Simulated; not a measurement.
Records of electronic-structure calculations.

```json
{"subject": "Slab bands of 1 layer of Li on Cu(111)", "lattice_ang": [[2.5527, 0.0, 0.0], [1.2763, 2.2107, 0.0], [0.0, 0.0, 34.6739]], "atoms": [["Cu", 0.3333, 0.3333, 0.2632], ["Cu", 0.6667, 0.6667, 0.3213], ["Cu", 0.0, 0.0, 0.3798], ["Cu", 0.3333, 0.3333, 0.4399], ["Cu", 0.6667, 0.6667, 0.5], ["Cu", 0.0, 0.0, 0.5601], ["Cu", 0.3333, 0.3333, 0.6187], ["Cu", 0.6667, 0.6667, 0.6778], ["Li", 1.0, 0.0, 0.7373]], "method": "plane-wave DFT, PBEsol, built-in PAW (and 2 further levels or steps)", "program": "unnamed code", "settings_of_one_run": "cutoff 420 eV, 18×18×1 k-mesh, Fermi-Dirac occupations, smearing width 0.05 eV, surface 1 layer of Li on Cu(111)", "cost": "5 runs, 28 min in all on 4 threads of Arm Neoverse V1, shared host (the runs of this entry)", "notes": "The program’s warnings: xc potential rough in thin density. The in-plane lattice is held at a typed value, so part of the relaxation answers the strain against the functional’s own lattice constant. Image-potential states are missing at this level, since the potential falls off too fast in the vacuum.", "results": {"work_function_upper_face": "4.14 eV", "work_function_lower_face": "4.89 eV", "largest_split_over_2k_that_stays_linear_in_k": "0.247 eV Å", "level_with_weight_on_the_outer_layers_nearest_the_fermi_level_at_the_zone_centre": "-0.490 eV", "level_with_weight_on_the_outer_layers_nearest_the_fermi_level_at_k": "-2.10 eV", "level_with_weight_on_the_outer_layers_nearest_the_fermi_level_at_m": "-0.906 eV"}}
```

[Logs are printed without paths, hosts, clocks, repeated set-up lines and the standing remarks that a program may print on its own settings, such as how far it seeks lower states.]

[Hosts, paths, dates, database ids (printed as entryN), source tags and the programs' standing remarks are cut or masked in the printed files.]

[Maps of the electrostatic potential energy from the program leave out the sawtooth potential of an applied field or a dipole correction, so their vacuum need not be flat; planar profiles and work functions include it.]
